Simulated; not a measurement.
# What CaTiO3 (model cell, started as cubic perovskite with Ti in the octahedra) distorts into

Aim: this structure of CaTiO3 (model cell, started as cubic perovskite with Ti in the octahedra) is to be tested for unstable modes, and one is followed downhill.

Main program and level: unnamed code; DFT LDA, scalar-relativistic, plane waves, PAW; PAW set soft_1.

This is a report of a sequence of runs, with most program output left out.

### Step 1. Set-up

It takes space group Pm-3m (No. 221, cubic). The conventional cell has a = 3.804 Å, b = 3.804 Å, c = 3.804 Å, α = 90.00°, β = 90.00°, γ = 90.00°. Nearest to Ca lie 12 O at 2.69 Å. Ti has 6 O at 1.90 Å nearest. Nearest to O lie 2 Ti at 1.90 Å and 4 Ca at 2.69 Å. Farther neighbours and most contacts between anions are not listed.

### Step 2. Phonons on a q mesh

The cell comes from relaxations at this level that are not shown. Stability and thermal properties need the whole zone. Linear response on a 4×4×4 q mesh gives force constants as far as a supercell of that size would, and the tensors from the zone-centre run are typed in so that the long-range dipole term is interpolated apart.

File input.yaml:

```yaml
crystal:
  lattice:
    - [3.8043919271, 0.0, 0.0]
    - [0.0, 3.8043919271, 0.0]
    - [0.0, 0.0, 3.8043919271]
  atoms:
    - { symbol: Ca, position: [0.0, 0.0, 0.0] }
    - { symbol: Ti, position: [0.5, 0.5, 0.5] }
    - { symbol: O, position: [0.5, 0.5, 0.0] }
    - { symbol: O, position: [0.5, 0.0, 0.5] }
    - { symbol: O, position: [0.0, 0.5, 0.5] }
kpoints:
  mp_grid: { grid: [8, 8, 8] }
hamiltonian:
  xc: lda
  pseudopotentials: { kind: paw, paw: { folder: soft_1 }, xc_functional: pbe }
scf:
  occupations: { method: fixed }
output:
  eigenvalues: true
phonons:
  method: dfpt
  qmesh: [4, 4, 4]
  temperatures: { t_max: 1000, t_step: 50 }
  qpath:
    path:
      - [[0.0, 0.0, 0.0], [0.0, 0.5, 0.0], [0.5, 0.5, 0.0], [0.0, 0.0, 0.0], [0.5, 0.5, 0.5], [0.0, 0.5, 0.0]]
      - [[0.5, 0.5, 0.5], [0.5, 0.5, 0.0]]
    npoints: 10
  non_analytic_term:
    high_frequency_dielectric_tensor: [[6.2836, 0.0, 0.0], [0.0, 6.2836, 0.0], [0.0, 0.0, 6.2836]]
    born_effective_charges:
      - { species: Ca, tensor: [[2.5814, 0.0, 0.0], [0.0, 2.5814, 0.0], [0.0, 0.0, 2.5814]] }
      - { species: Ti, tensor: [[7.278, 0.0, 0.0], [0.0, 7.278, 0.0], [0.0, 0.0, 7.278]] }
      - { species: O, tensor: [[-2.0488, 0.0, 0.0], [0.0, -2.0488, 0.0], [0.0, 0.0, -5.7617]] }
      - { species: O, tensor: [[-2.0488, 0.0, 0.0], [0.0, -5.7617, 0.0], [0.0, 0.0, -2.0488]] }
      - { species: O, tensor: [[-5.7617, 0.0, 0.0], [0.0, -2.0488, 0.0], [0.0, 0.0, -2.0488]] }
    source: "zone-centre run at this cell"
```

Started as:

```console
dft run input.yaml --threads 4 --pin off --max-ram 16384MiB --backend cpu --events-out ev --progress --plain --runs-dir out
```

Wall time 2.9 min (4 threads of AMD EPYC 9R45, shared host); peak memory 2 GiB.

Numbers from this step:

| Quantity | Value |
| --- | --- |
| gap on the k-mesh | 1.886 eV |
| volume per atom | 11.01 Å³ |
| sum-rule residual before enforcement | 1.63e-5 eV/Å² |
| lowest frequency on the path | -221.1 cm⁻¹ |
| point group | m-3m |
| highest frequency on the path or at a solved wavevector | 918.3 cm⁻¹ |
| highest optical mode at the zone centre (no LO-TO term) | 614.8 cm⁻¹ |
| lowest optical zone-centre mode | -146.8 cm⁻¹ |
| lowest mode on the q mesh (acoustic modes at Γ apart) | -221.2 cm⁻¹ |

Frequencies (cm⁻¹) solved at each irreducible wavevector; negative means imaginary. Frequencies by wavevector, by row:

| q in reciprocal lattice units | star | mode 1 | mode 2 | mode 3 | mode 4 | mode 13 | mode 14 | mode 15 |
| --- | --- | --- | --- | --- | --- | --- | --- | --- |
| 0 0 0 | 1 | -146.8 | -146.8 | -146.8 | 0 | 614.8 | 614.8 | 614.8 |
| 0 0 0.25 | 6 | -100.5 | -100.5 | 71 | 71 | 606.1 | 606.1 | 854.6 |
| 0 0 -0.5 | 3 | 39.1 | 39.1 | 73.2 | 73.2 | 595.9 | 595.9 | 838.6 |
| 0 0.25 0.25 | 12 | -108.2 | -48.6 | 23.1 | 102 | 597.1 | 622 | 875.3 |
| 0 0.25 -0.5 | 12 | -117.2 | 45.9 | 60.5 | 60.6 | 586.8 | 614.8 | 870.4 |
| 0 -0.5 -0.5 | 3 | -209.3 | -28.1 | -28.1 | 76.7 | 576.1 | 607 | 882.6 |
| 0.25 0.25 0.25 | 8 | -96.1 | -94.8 | -94.8 | 72.6 | 610.3 | 610.3 | 894.8 |
| 0.25 0.25 -0.5 | 12 | -137.8 | -101.7 | -81.9 | 67.7 | 597.5 | 604.7 | 895.4 |
| 0.25 -0.5 -0.5 | 6 | -215.2 | -124.4 | -124.4 | 86.7 | 587.6 | 593.1 | 905.8 |
| -0.5 -0.5 -0.5 | 1 | -221.2 | -221.2 | -221.2 | 95.3 | 577.7 | 577.7 | 918.3 |

Interpolated from a 4×4×4 q mesh, with the LO-TO term (at Γ the limit along the path; where Γ stands inside the path, tables give the limit on arrival). The phonon branches at the labelled points (cm⁻¹):

| point | branch 1 | branch 2 | branch 3 | branch 4 | branch 12 | branch 13 | branch 14 | branch 15 |
| --- | --- | --- | --- | --- | --- | --- | --- | --- |
| Γ | -147 | -147 | 0 | 0 | 430 | 615 | 615 | 859 |
| halfway | -100 | -100 | 71 | 71 | 478 | 606 | 606 | 855 |
| X | 39 | 39 | 73 | 73 | 539 | 596 | 596 | 839 |
| halfway | -117 | 46 | 60 | 61 | 526 | 587 | 615 | 870 |
| M | -209 | -28 | -28 | 77 | 506 | 576 | 607 | 883 |
| halfway | -108 | -49 | 23 | 102 | 475 | 597 | 622 | 875 |
| Γ | -147 | -147 | 0 | 0 | 430 | 615 | 615 | 859 |
| halfway | -96 | -95 | -95 | 73 | 471 | 610 | 610 | 895 |
| R | -221 | -221 | -221 | 95 | 458 | 578 | 578 | 918 |
| halfway | -138 | -102 | -82 | 68 | 511 | 598 | 605 | 895 |
| X | 39 | 39 | 73 | 73 | 539 | 596 | 596 | 839 |
| jump to R | -221 | -221 | -221 | 95 | 458 | 578 | 578 | 918 |
| halfway | -215 | -124 | -124 | 87 | 488 | 588 | 593 | 906 |
| M | -209 | -28 | -28 | 77 | 506 | 576 | 607 | 883 |

Symmetry leaves 10 wavevectors to solve. The lowest mode among them, the acoustic zeros apart, lies at q = (-0.5, -0.5, -0.5) and is imaginary, 221.2i cm⁻¹, so the energy falls along it.

### Step 3. The mode frozen in, largest atomic shift 0 Å

The mode followed lies at q = (-0.5, -0.5, -0.5) with frequency 221.1i cm⁻¹ and is 3-fold degenerate, the softest among the wavevectors solved. At small amplitude the distorted cell has space group no. 74 by a symmetry search on the positions. The undistorted cell that holds it gives the zero of energy on the same k mesh.

System of this step: CaTiO3 (model cell, started as cubic perovskite with Ti in the octahedra). Symmetry: Pm-3m, No. 221, cubic system. The conventional cell has a = 3.804 Å, b = 3.804 Å, c = 3.804 Å, α = 90.00°, β = 90.00°, γ = 90.00°. Ca has 12 O at 2.69 Å nearest. Ti has 6 O at 1.90 Å nearest. Nearest to O lie 2 Ti at 1.90 Å and 4 Ca at 2.69 Å. Farther neighbours and most contacts between anions are not listed.

File input.yaml:

```yaml
crystal:
  lattice:
    - [3.8043919271, 3.8043919271, 0.0]
    - [3.8043919271, 0.0, 3.8043919271]
    - [3.8043919271, 0.0, -3.8043919271]
  atoms:
    - { symbol: Ca, position: [0.0, 0.0, 0.0] }
    - { symbol: Ca, position: [0.0, 0.5, 0.5] }
    - { symbol: Ti, position: [0.5, 0.25, 0.75] }
    - { symbol: Ti, position: [0.5, 0.75, 0.25] }
    - { symbol: O, position: [0.5, 0.0, 0.0] }
    - { symbol: O, position: [0.5, 0.5, 0.5] }
    - { symbol: O, position: [0.0, 0.5, 0.0] }
    - { symbol: O, position: [0.0, 0.0, 0.5] }
    - { symbol: O, position: [0.5, 0.0, 0.5] }
    - { symbol: O, position: [0.5, 0.5, 0.0] }
kpoints:
  mp_grid: { grid: [8, 8, 8] }
hamiltonian:
  xc: lda
  pseudopotentials: { kind: paw, paw: { folder: soft_1 }, xc_functional: pbe }
scf:
  occupations: { method: gaussian, width: 0.02 }
output:
  forces: true
  stress: true
  eigenvalues: true
```

It took 1.1 s on 4 threads; peak memory 0.56 GiB; 3.9 s of CPU time.

This step gave:

| Item | Value |
| --- | --- |
| pressure | -0.003631 GPa |
| energy from the undistorted cell | 0 meV/atom |

At this level the gap is 1.89 eV on the k-mesh of the self-consistent run, which can miss the band edges.

### Step 4. The mode frozen in, largest atomic shift 0.45 Å

The atoms are moved along the unstable eigenvector, the largest shift by 0.45 Å, with the cell fixed.

input.yaml, the sections that differ from step 3:

```yaml
crystal:
  lattice:
    - [3.8043919271, 3.8043919271, 0.0]
    - [3.8043919271, 0.0, 3.8043919271]
    - [3.8043919271, 0.0, -3.8043919271]
  atoms:
    - { symbol: Ca, position: [0.0, 0.0, 0.0] }
    - { symbol: Ca, position: [0.0, 0.5, 0.5] }
    - { symbol: Ti, position: [0.5, 0.25, 0.75] }
    - { symbol: Ti, position: [0.5, 0.75, 0.25] }
    - { symbol: O, position: [0.5836396611, -0.0836396611, -0.0836396611] }
    - { symbol: O, position: [0.4163603389, 0.5836396611, 0.5836396611] }
    - { symbol: O, position: [0.0, 0.4581801694, 0.0418198306] }
    - { symbol: O, position: [0.0, 0.0418198306, 0.4581801694] }
    - { symbol: O, position: [0.5, 0.0418198306, 0.4581801694] }
    - { symbol: O, position: [0.5, 0.4581801694, 0.0418198306] }
# kpoints, hamiltonian, scf, output: as in step 3
```

The job ended after 2.8 s (4 threads; peak memory 0.74 GiB).

Numbers from this step:

```
pressure                         : -4.206 GPa
gap on the k-mesh                : 2.168 eV
energy from the undistorted cell : -57.66 meV/atom
```

The energy, extrapolated to zero smearing, is -57.66 meV/atom against the undistorted cell.

The run ends at a pressure of -4.21 GPa, with forces up to 0.53 eV/Å.

### Step 5. Energy along the mode, all amplitudes (two of the runs are shown above)

An imaginary frequency means negative curvature, so the energy should fall and then rise again as anharmonic terms take over.

This step gave:

```yaml
depth_at_the_lowest_point_sampled: 57.66 meV/atom
largest_atomic_shift_at_that_point: 0.45 Å
```

Table of energy from the parent by largest atomic shift:

| largest atomic shift (Å) | energy from the parent (meV/atom) |
| --- | --- |
| 0.000 | 0 |
| 0.040 | -0.917 |
| 0.080 | -3.62 |
| 0.140 | -10.7 |
| 0.220 | -24.2 |
| 0.320 | -43.1 |
| 0.450 | -57.7 |
| 0.600 | -31.4 |

Displacement at unit largest shift by atom:

| atom | x (Å) | y (Å) | z (Å) | size |
| --- | --- | --- | --- | --- |
| Ca1 | 0.000 | 0.000 | 0.000 | 0.000 |
| Ca2 | 0.000 | 0.000 | 0.000 | 0.000 |
| Ti3 | 0.000 | 0.000 | 0.000 | 0.000 |
| Ti4 | 0.000 | 0.000 | 0.000 | 0.000 |
| O5 | -0.707 | 0.707 | 0.000 | 1.000 |
| O6 | 0.707 | -0.707 | 0.000 | 1.000 |
| O7 | 0.000 | 0.000 | -0.707 | 0.707 |
| O8 | 0.000 | 0.000 | 0.707 | 0.707 |
| O9 | 0.000 | 0.000 | 0.707 | 0.707 |
| O10 | 0.000 | 0.000 | -0.707 | 0.707 |

The lowest of the steps tried is at 0.45 Å, 57.7 meV/atom below the parent; the bottom of the well need not coincide with a step.

### Step 6. Relaxing from the distorted cell

Starting from the lowest point found, all atoms and the cell are let go, so that strain and other modes of the same symmetry can join in.

input.yaml, as its differences from that of step 4:

```diff
@@ -22,3 +22,3 @@
 scf:
-  occupations: { method: gaussian, width: 0.02 }
+  occupations: { method: fixed }
 output:
@@ -27 +27,6 @@
   eigenvalues: true
+relax:
+  adjacent_minimum: "off"
+  f_tol: 0.002
+  max_steps: 120
+  cell: { stress_tol: 0.03 }
```

The job ended after 23 s (4 threads; peak memory 0.78 GiB; 88 s of CPU time).

The steps of the relaxation:

| step | energy less that of the first step (eV) | largest force component (eV/Å) | pressure (GPa) | volume (Å³) |
| --- | --- | --- | --- | --- |
| 1 | 0.0000 | 0.3752 | -4.21 | 110.12 |
| 2 | -0.0940 | 0.2211 | -0.34 | 107.77 |
| 3 | -0.1132 | 0.0225 | 1.09 | 106.95 |
| 4 | -0.1136 | 0.0221 | 0.13 | 107.42 |
| 5 | -0.1137 | 0.0102 | -0.04 | 107.47 |
| 6 | -0.1138 | 0.0004 | 0.00 | 107.46 |
| 7* | -0.1059 | 0.0005 | -0.12 | 107.46 |
| 8 | -0.1062 | 0.0004 | 0.00 | 107.39 |
| 9* | -0.1060 | 0.0004 | 0.00 | 107.39 |

Relaxation steps marked * repeat the geometry before them on a plane-wave basis chosen anew for their cell, so energy and pressure can jump there.

Forces are held to the 8 operations that the run works with; a distortion that breaks them can't arise in this run.

| conventional cell, symmetrised | before | after | change |
| --- | --- | --- | --- |
| a (Å) | 5.380 | 5.346 | -0.6 % |
| b (Å) | 7.609 | 7.490 | -1.6 % |
| c (Å) | 5.380 | 5.363 | -0.3 % |
| volume (Å³/atom) | 11.01 | 10.74 | -2.5 % |

The atoms that moved most (Å, as changes of fractional coordinates times the final cell):

| atom | dx | dy | dz | length |
| --- | --- | --- | --- | --- |
| Ca1 | 0.051 | -0.051 | 0.000 | 0.073 |
| Ca2 | -0.051 | 0.051 | 0.000 | 0.073 |
| O10 | 0.000 | 0.000 | -0.051 | 0.051 |
| O9 | 0.000 | 0.000 | 0.051 | 0.051 |
| O8 | 0.000 | 0.000 | 0.051 | 0.051 |
| O7 | 0.000 | 0.000 | -0.051 | 0.051 |
| O6 | 0.020 | -0.020 | 0.000 | 0.028 |
| O5 | -0.020 | 0.020 | 0.000 | 0.028 |

Numbers from this step:

```yaml
pressure: -7.31e-4 GPa
gap_on_the_k_mesh: 2.281 eV
volume_per_atom: 10.74 Å³
```

The distorted start has space group Imma; the relaxation ends in Imma.

### Step 7. The new phase in its own primitive cell

The relaxed structure is symmetrised, reduced to its primitive cell and relaxed tightly, as its phonons need.

input.yaml, the sections that differ from step 6:

```yaml
crystal:
  lattice:
    - [-2.673237533, 3.7452177522, 2.6816645779]
    - [2.673237533, -3.7452177522, 2.6816645779]
    - [2.673237533, 3.7452177522, -2.6816645779]
  atoms:
    - { symbol: Ca, position: [0.7635569586, 0.0135569586, 0.75] }
    - { symbol: Ca, position: [0.2364430414, 0.9864430414, 0.25] }
    - { symbol: Ti, position: [0.5, 0.5, 0.0] }
    - { symbol: Ti, position: [0.0, 0.5, 0.5] }
    - { symbol: O, position: [0.6611521435, 0.4111521435, 0.25] }
    - { symbol: O, position: [0.3388478565, 0.5888478565, 0.75] }
    - { symbol: O, position: [0.7986481715, 0.0, 0.2986481715] }
    - { symbol: O, position: [0.2013518285, 0.0, 0.7013518285] }
    - { symbol: O, position: [0.2013518285, 0.5, 0.2013518285] }
    - { symbol: O, position: [0.7986481715, 0.5, 0.7986481715] }
relax:
  adjacent_minimum: "off"
  f_tol: 0.001
  max_steps: 60
  cell: { stress_tol: 0.01 }
# kpoints, hamiltonian, scf, output: as in step 6
```

Elapsed: 7 s, on 4 threads; peak memory 0.77 GiB; 27 s of CPU time.

Little changed from the start: no atom moved by 0.005 Å and no cell edge by 0.1 %.

This step gave:

```yaml
pressure: 2.60e-4 GPa
direct_gap_on_mesh: 2.322 eV
```

The largest force component left is 0.34 meV/Å and the pressure is 0.000 GPa, within the tolerances set. The cell now holds 10.74 Å³/atom.

[end of part 1 of 2]

[Logs are printed without paths, hosts, clocks, repeated set-up lines and the standing remarks that a program may print on its own settings, such as how far it seeks lower states.]

[Hosts, paths, dates, database ids (printed as entryN), source tags and the programs' standing remarks are cut or masked in the printed files.]
